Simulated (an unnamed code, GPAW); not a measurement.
## Geometry or basis: what sets the conductance of a Ru chain with two Si atoms in line

How well does a Ru chain with two Si atoms in line conduct once its atoms have relaxed, and how much do cheaper levels lose?

Program: GPAW 26.7.0 and the unnamed code. Level of theory: unnamed-code plane waves; relaxation of the junction with the lead ends held; PAW set soft_1, in the first sound run; inputs show where later runs differ. Results are calculated unless marked as measured.

This is a report of a sequence of runs, with most program output left out.

## Step 1: Set-up

The cell holds 18 atoms: 16 Ru and 2 Si. Cell: a = 9.000 Å, b = 9.000 Å, c = 40.346 Å, α = 90.0°, β = 90.0°, γ = 90.0°. Regions: left lead, 8 atoms (8 Ru); channel, 2 atoms (2 Si); right lead, 8 atoms (8 Ru). Vacuum lies along a and b. The structure is stacked along c, and the current runs across the ab planes.

## Step 2: Relaxation

Transmission follows bond lengths closely, so the atoms between the held lead ends are relaxed first, from a slightly shaken start that lets symmetry break.

File input.yaml:

```yaml
crystal:
  lattice:
    - [9.0, 0.0, 0.0]
    - [0.0, 9.0, 0.0]
    - [0.0, 0.0, 40.346]
  atoms:
    - { symbol: Ru, position: [0.5, 0.5, 0.0278838051] }
    - { symbol: Ru, position: [0.5, 0.5, 0.0836514153] }
    - { symbol: Ru, position: [0.5, 0.5, 0.1394190254] }
    - { symbol: Ru, position: [0.5, 0.5, 0.1951866356] }
    - { symbol: Ru, position: [0.5, 0.5, 0.2509542458] }
    - { symbol: Ru, position: [0.5, 0.5, 0.3067218559] }
    - { symbol: Ru, position: [0.4985588666, 0.4962330108, 0.3629905148] }
    - { symbol: Ru, position: [0.4963072847, 0.5067130519, 0.4189442166] }
    - { symbol: Si, position: [0.4988024569, 0.5019017191, 0.4739341613] }
    - { symbol: Si, position: [0.5094465647, 0.4969224511, 0.5280561199] }
    - { symbol: Ru, position: [0.5017258021, 0.4990681632, 0.5825550475] }
    - { symbol: Ru, position: [0.5016892477, 0.5035874695, 0.6371194921] }
    - { symbol: Ru, position: [0.5, 0.5, 0.6932781441] }
    - { symbol: Ru, position: [0.5, 0.5, 0.7490457542] }
    - { symbol: Ru, position: [0.5, 0.5, 0.8048133644] }
    - { symbol: Ru, position: [0.5, 0.5, 0.8605809746] }
    - { symbol: Ru, position: [0.5, 0.5, 0.9163485847] }
    - { symbol: Ru, position: [0.5, 0.5, 0.9721161949] }
kpoints:
  mp_grid: { grid: [1, 1, 2] }
hamiltonian:
  xc: pbe
  pseudopotentials: { kind: paw, paw: { folder: soft_1 } }
scf:
  occupations: { method: fermi_dirac, width: 0.1 }
relax:
  f_tol: 0.03
  max_steps: 80
  constraints: [{ sites: [0, 1, 2, 3, 4, 5, 12, 13, 14, 15, 16, 17] }]
```

Launch:

```sh
dft run input.yaml --threads 4 --pin off --max-ram 8192MiB --backend cpu --events-out ev --progress --plain --runs-dir out
```

Run time: 3.1 min. Hardware: 4 threads of Arm Neoverse V1, shared host; peak memory 4.6 GiB.

Step by step:

```csv
step,energy less that of the first step (eV),largest force component (eV/Å)
1,0.0000,2.0542
2,-0.2822,0.9594
3,-0.4920,0.4784
4,-0.7440,0.4791
5,-0.8736,0.3574
6,-0.9286,0.1746
7,-0.9433,0.1641
8,-0.9519,0.0575
9,-0.9557,0.0227
10,-0.9562,0.0175
11,-0.9564,0.0147
```

The atoms that moved most (Å):

```csv
atom,dx,dy,dz,length
Ru7,0.590,-0.426,-0.130,0.739
Ru12,0.712,-0.125,0.125,0.733
Si9,0.325,-0.150,-0.143,0.385
Ru8,0.026,0.035,-0.345,0.348
Ru11,-0.095,-0.054,0.283,0.304
Si10,0.228,-0.105,0.060,0.258
```

Numbers from this step:

```yaml
free_energy: -95263.6755 eV
smearing_term_ts: 1.752 eV
symmetry_operations: 1
```

The relaxation lowered the energy of the cell by 0.956 eV.

## Step 3: Plane waves, PBE

Plane waves give the reference curve, free of the bias of atom-centred orbitals.

This step: unnamed-code plane waves; Landauer transmission by layers, zero bias; PAW set soft_1 (unnamed code).

File input.yaml:

```yaml
crystal:
  lattice:
    - [9.0, 0.0, 0.0]
    - [0.0, 9.0, 0.0]
    - [0.0, 0.0, 40.346]
  atoms:
    - { symbol: Ru, position: [0.5, 0.5, 0.0278838051] }
    - { symbol: Ru, position: [0.5, 0.5, 0.0836514153] }
    - { symbol: Ru, position: [0.5, 0.5, 0.1394190254] }
    - { symbol: Ru, position: [0.5, 0.5, 0.1951866356] }
    - { symbol: Ru, position: [0.5, 0.5, 0.2509542458] }
    - { symbol: Ru, position: [0.5, 0.5, 0.3067218559] }
    - { symbol: Ru, position: [0.5640879901, 0.4489329213, 0.3597566286] }
    - { symbol: Ru, position: [0.4992443072, 0.510579971, 0.4103974693] }
    - { symbol: Si, position: [0.5348686606, 0.485188687, 0.4703844645] }
    - { symbol: Si, position: [0.5347567122, 0.4852383478, 0.5295315094] }
    - { symbol: Ru, position: [0.491213939, 0.4930251589, 0.5895781682] }
    - { symbol: Ru, position: [0.5807773887, 0.4896880695, 0.6402160324] }
    - { symbol: Ru, position: [0.5, 0.5, 0.6932781441] }
    - { symbol: Ru, position: [0.5, 0.5, 0.7490457542] }
    - { symbol: Ru, position: [0.5, 0.5, 0.8048133644] }
    - { symbol: Ru, position: [0.5, 0.5, 0.8605809746] }
    - { symbol: Ru, position: [0.5, 0.5, 0.9163485847] }
    - { symbol: Ru, position: [0.5, 0.5, 0.9721161949] }
kpoints:
  mp_grid: { grid: [1, 1, 2] }
hamiltonian:
  xc: pbe
  pseudopotentials: { kind: paw, paw: { folder: soft_1 } }
scf:
  occupations: { method: fermi_dirac, width: 0.1 }
output:
  transmission:
    leads: [[0, 1]]
    e_range: [-2, 2]
    de: 0.025
    kmesh: [1, 1]
    reduced_basis: true
  write_potential: true
  write_density: true
  volumetric_format: npy
  elf: true
```

Elapsed: 2.6 min, on 4 threads; peak memory 4.8 GiB; 7.5 min of CPU time.

Numbers from this step:

```yaml
free_energy: -95263.6760 eV
lead_level: 0 eV from the Fermi level
transmission_at_the_fermi_level_one_spin: 1.930
open_channels_of_the_lead_at_the_fermi_level_one_spin: 6
step_of_the_potential_along_the_lead: 2.4 meV
offset_of_the_lead: 0 Å
filling_of_the_lead_less_its_bulk_value_in_size: 12.3 meV
conductance: 1.927 G₀
```

One spin. The transmission, zone mean by energy, zero at the Fermi level:

```csv
energy (eV),"transmission, zone mean"
-2.000,0.787
-1.900,0.802
-1.800,0.830
-1.700,0.873
-1.600,0.936
-1.500,1.01
-1.475,1.02
-1.400,0.904
-1.300,0.269
-1.200,0.241
-1.100,0.678
-1.000,0.716
-0.900,0.768
-0.800,0.938
-0.700,1.41
-0.600,1.93
-0.575,1.94
-0.500,1.90
-0.400,1.94
-0.300,1.84
-0.200,1.64
-0.100,1.67
0.000,1.93
0.100,2.15
0.200,1.89
0.300,1.94
0.400,2.05
0.500,2.13
0.525,2.13
0.600,2.09
0.700,1.89
0.800,1.60
0.900,1.33
1.000,1.14
1.100,1.01
1.200,0.932
1.300,0.881
1.400,0.850
1.500,0.833
1.600,0.826
1.700,0.815
1.800,0.844
1.900,1.15
1.925,1.18
2.000,1.12
```

One spin. Table of open channels, zone mean by energy, zero at the Fermi level:

```csv
energy (eV),"open channels, zone mean"
-2.000,3
-1.900,3
-1.800,3
-1.700,3
-1.600,3
-1.500,3
-1.400,3
-1.300,5
-1.200,5
-1.100,6
-1.000,6
-0.900,6
-0.800,6
-0.700,6
-0.600,6
-0.500,6
-0.400,6
-0.300,6
-0.200,6
-0.100,6
0.000,6
0.100,6
0.200,6
0.300,4
0.400,4
0.500,4
0.600,4
0.700,4
0.800,4
0.900,4
1.000,4
1.100,4
1.200,4
1.300,4
1.400,4
1.500,4
1.600,4
1.700,4
1.800,3
1.900,3
2.000,3
```

Crystal 0, spin -, k parallel (0, 0); distinct values, listed up to 1.5 1/Å. Im kz of the slowest decaying states against energy, zero at the Fermi level:

```csv
energy (eV),decay 1 (Å⁻¹),decay 2 (Å⁻¹),decay 3 (Å⁻¹),decay 4 (Å⁻¹)
-2.000,0.500,0.608,0.609,1.26
-1.800,0.435,0.518,0.519,1.24
-1.600,0.359,0.402,0.403,1.22
-1.400,0.221,0.223,0.261,1.20
-1.200,0.0897,1.17,1.18,1.25
-1.000,1.15,1.15,1.22,1.33
-0.800,1.13,1.13,1.20,1.31
-0.600,1.11,1.11,1.18,1.29
-0.400,1.08,1.08,1.16,1.27
-0.200,1.06,1.06,1.13,1.25
0.000,1.03,1.03,1.11,1.23
0.200,1.01,1.01,1.09,1.20
0.400,0.281,0.281,0.982,0.982
0.600,0.394,0.956,0.956,1.04
0.800,0.473,0.473,0.929,0.929
1.000,0.535,0.535,0.901,0.902
1.200,0.586,0.586,0.873,0.873
1.400,0.630,0.844,0.845,0.927
1.600,0.667,0.815,0.815,0.898
1.800,0.0970,0.700,0.700,0.785
2.000,0.186,0.729,0.729,0.755
```

Crystal 0, spin -, k parallel (0, 0). The Re kz of states that move upwards by energy, zero at the Fermi level:

```csv
energy (eV),channel 1 (Å⁻¹),channel 2 (Å⁻¹),channel 3 (Å⁻¹),channel 4 (Å⁻¹),channel 5 (Å⁻¹),channel 6 (Å⁻¹)
-2.000,-0.758,-0.757,0.629,-,-,-
-1.800,-0.721,-0.721,0.651,-,-,-
-1.600,-0.686,-0.685,0.673,-,-,-
-1.400,-0.652,-0.651,0.696,-,-,-
-1.200,-0.618,-0.618,0.264,0.265,0.719,-
-1.000,-0.585,-0.585,0.228,0.445,0.446,0.742
-0.800,-0.553,-0.553,0.333,0.581,0.581,0.767
-0.600,-0.522,-0.521,0.412,0.702,0.702,0.792
-0.400,-0.490,-0.490,0.476,0.818,0.818,0.819
-0.200,-0.459,-0.458,0.532,0.847,0.939,0.939
0.000,-0.428,-0.427,0.580,0.878,1.08,1.08
0.200,-0.396,-0.396,0.623,0.910,1.32,1.32
0.400,-0.365,-0.365,0.662,0.946,-,-
0.600,-0.333,-0.333,0.696,0.984,-,-
0.800,-0.301,-0.301,0.728,1.03,-,-
1.000,-0.269,-0.268,0.756,1.07,-,-
1.200,-0.236,-0.235,0.783,1.12,-,-
1.400,-0.201,-0.201,0.808,1.18,-,-
1.600,-0.166,-0.165,0.831,1.26,-,-
1.800,-0.128,-0.127,0.853,-,-,-
2.000,-0.0873,-0.0865,0.875,-,-,-
```

The electrostatic potential energy of an electron (with the applied field's), less the Fermi level, planar mean oscillates, so the rows of the table below give means over windows of 2.24 Å about each position, cut where the curve ends. Its first 14 maxima inside the range that stand out by 2 % of the span (Å: eV): 2.2: 4.62, 4.5: 4.61, 6.7: 4.60, 9.0: 4.60, 11.2: 4.53, 13.4: 4.36, 15.5: 4.18, 17.8: 4.55, 20.2: 4.56, 22.6: 4.55, 24.8: 4.18, 26.9: 4.36, 29.1: 4.53, 31.4: 4.60. Its first 14 minima: 1.2: 2.54, 3.4: 2.54, 5.7: 2.52, 7.9: 2.52, 10.2: 2.49, 12.4: 2.41, 14.5: 2.35, 16.6: 2.29, 19.0: 3.43, 21.2: 3.42, 23.8: 2.29, 25.9: 2.35, 27.9: 2.41, 30.2: 2.49.

The electrostatic potential energy of an electron (with the applied field's), less the Fermi level, planar mean by z; means over each step:

```csv
z (Å),"electrostatic potential energy of an electron (with the applied field's), less the Fermi level, planar mean (eV)"
1.12,3.60
3.36,3.60
5.60,3.59
7.84,3.59
10.08,3.56
12.32,3.47
14.56,3.36
16.80,3.39
19.04,3.92
21.28,3.92
23.52,3.40
25.76,3.36
28.00,3.47
30.24,3.56
32.48,3.59
34.72,3.59
36.96,3.60
39.20,3.54
```

The valence density, planar mean oscillates, so the rows of the table below give means over windows of 2.24 Å about each position, cut where the curve ends. Its first 14 maxima inside the range that stand out by 2 % of the span (Å: e/Å³): 1.2: 0.176, 3.4: 0.177, 5.7: 0.177, 7.9: 0.177, 10.2: 0.178, 12.4: 0.179, 14.5: 0.180, 16.6: 0.178, 18.4: 0.0230, 21.8: 0.0229, 23.8: 0.178, 25.9: 0.180, 27.9: 0.179, 30.2: 0.178. Its first 14 minima: 2.2: 0.0257, 4.5: 0.0257, 6.7: 0.0256, 9.0: 0.0259, 11.2: 0.0256, 13.4: 0.0289, 15.5: 0.0323, 17.8: 0.0190, 20.2: 0.0187, 22.6: 0.0189, 24.8: 0.0323, 26.9: 0.0289, 29.1: 0.0256, 31.4: 0.0259.

Table of valence density, planar mean by z; means over each step:

```csv
z (Å),"valence density, planar mean (e/Å³)"
1.12,0.0881
3.36,0.0881
5.60,0.0880
7.84,0.0881
10.08,0.0881
12.32,0.0887
14.56,0.0905
16.80,0.0868
19.04,0.0211
21.28,0.0211
23.52,0.0866
25.76,0.0906
28.00,0.0887
30.24,0.0881
32.48,0.0881
34.72,0.0880
36.96,0.0881
39.20,0.0916
```

Valence density in the ca plane at fractional y = 0.490, with atoms of Ru and Si within 0.2 Å of it. It is the smooth field of the valence electrons, not physical close to the nuclei.

Ten steps, logarithmic in the rise over the least value, from '0' (0 e/Å³) to '9' (11 e/Å³), each cell a mean:
```
00000000000000000000000000000000000000000000
00000000000000000000000000000000000000000000
00000000000000000000000000000000000000000000
00000000000000000000000000000000000000000000
00000000000000000000000000000000000000000000
00000000000000000000000000000000000000000000
00000000000011110000000000000000000000000012
01000001111223321111001111111111111100111135
22221122222357642222211222222222222111222358
46543346543579864455432332233332233224554479
78864478864589865688743332233332223346886569
89975589975468755799853332233332233358998557
89974589974345434799853332233232233358997434
67753367753222223577632222222222222246886322
34322233321111111233321111111111111123443111
11111111110000000111100000000000000011111000
00000000000000000000000000000000000000000000
00000000000000000000000000000000000000000000
00000000000000000000000000000000000000000000
00000000000000000000000000000000000000000000
00000000000000000000000000000000000000000000
00000000000000000000000000000000000000000000
00000000000000000000000000000000000000000000
00000000000000000000000000000000000000000000
```
Columns run along c (16.0 Å, from fractional 0.24 to 0.64 of the cell), rows up along a (9.0 Å). Atoms in or near the plane, at fractional coordinates: Ru at (0.25, 0.50), Ru at (0.31, 0.50), Ru at (0.41, 0.50), Si at (0.47, 0.53), Si at (0.53, 0.53), Ru at (0.59, 0.49).

ELF in the ca plane at fractional y = 0.490, with atoms of Ru and Si within 0.2 Å of it. It is the smooth field of the valence electrons, not physical close to the nuclei.

Values, 13 rows by 16 columns, each cell a mean:
```
0.00 0.00 0.00 0.01 0.03 0.02 0.01 0.00 0.00 0.00 0.00 0.00 0.00 0.00 0.01 0.03
0.02 0.01 0.01 0.04 0.07 0.06 0.02 0.01 0.02 0.03 0.04 0.03 0.01 0.01 0.02 0.07
0.07 0.06 0.07 0.13 0.14 0.12 0.09 0.05 0.12 0.18 0.16 0.16 0.11 0.04 0.07 0.12
0.15 0.17 0.17 0.26 0.19 0.18 0.21 0.16 0.44 0.52 0.43 0.49 0.44 0.16 0.18 0.19
0.22 0.26 0.24 0.30 0.36 0.34 0.29 0.26 0.72 0.75 0.73 0.74 0.76 0.29 0.28 0.40
0.52 0.35 0.47 0.40 0.50 0.48 0.44 0.43 0.68 0.61 0.83 0.62 0.72 0.40 0.45 0.46
0.57 0.41 0.54 0.48 0.40 0.39 0.50 0.49 0.62 0.61 0.80 0.61 0.67 0.47 0.53 0.36
0.43 0.30 0.39 0.32 0.31 0.29 0.35 0.35 0.59 0.75 0.62 0.71 0.64 0.36 0.43 0.26
0.20 0.24 0.17 0.15 0.25 0.21 0.13 0.13 0.35 0.47 0.32 0.43 0.37 0.15 0.14 0.15
0.14 0.15 0.10 0.09 0.11 0.08 0.06 0.05 0.10 0.15 0.11 0.13 0.10 0.06 0.06 0.07
0.06 0.05 0.04 0.03 0.03 0.03 0.02 0.02 0.02 0.03 0.03 0.02 0.02 0.02 0.02 0.03
0.01 0.01 0.01 0.01 0.01 0.01 0.01 0.00 0.00 0.00 0.00 0.00 0.00 0.00 0.01 0.01
0.00 0.00 0.00 0.00 0.01 0.01 0.00 0.00 0.00 0.00 0.00 0.00 0.00 0.00 0.00 0.01
```
Columns run along c (16.0 Å, from fractional 0.24 to 0.64 of the cell), rows up along a (9.0 Å). Atoms in or near the plane, at fractional coordinates: Ru at (0.25, 0.50), Ru at (0.31, 0.50), Ru at (0.41, 0.50), Si at (0.47, 0.53), Si at (0.53, 0.53), Ru at (0.59, 0.49).

Electrostatic potential energy in the ca plane at fractional y = 0.490, with atoms of Ru and Si within 0.2 Å of it. With pseudopotentials it is smooth inside the atoms' cores, unlike the true potential.

Ten even steps from '0' (-74 eV) to '9' (2 eV), each cell a mean:
```
99999999999999999999999999999999999999999999
99999999999999999999999999999999999999999999
99999999999999999999999999999999999999999999
99999999999999999999999999999999999999999999
99999999999999999999999999999999999999999999
99999999999999999999999999999999999999999999
99999999999999999999999999999999999999999999
99999999999988899999999999999999999999999987
99999999999853479999999987789987789999999851
75689875678610048866789854468874458998678730
20148720047610047510378747658855756874114740
00027600017741367200058746558855657860001663
00037610027887787300168865578875568861002788
42368852368999998632589988889998889984125899
88899988889999999988899999999999999998778999
99999999999999999999999999999999999999999999
99999999999999999999999999999999999999999999
99999999999999999999999999999999999999999999
99999999999999999999999999999999999999999999
99999999999999999999999999999999999999999999
99999999999999999999999999999999999999999999
99999999999999999999999999999999999999999999
99999999999999999999999999999999999999999999
99999999999999999999999999999999999999999999
```
Columns run along c (16.0 Å, from fractional 0.24 to 0.64 of the cell; values clipped at the 3rd and 97th percentile), rows up along a (9.0 Å). Atoms in or near the plane, at fractional coordinates: Ru at (0.25, 0.50), Ru at (0.31, 0.50), Ru at (0.41, 0.50), Si at (0.47, 0.53), Si at (0.53, 0.53), Ru at (0.59, 0.49).

T at the Fermi level is 1.93 of 6 open channels a spin.

(Part 1 of 3 ends here.)

[Logs are printed without paths, hosts, clocks, repeated set-up lines and the standing remarks that a program may print on its own settings, such as how far it seeks lower states.]

[Hosts, paths, dates, database ids (printed as entryN), source tags and the programs' standing remarks are cut or masked in the printed files.]
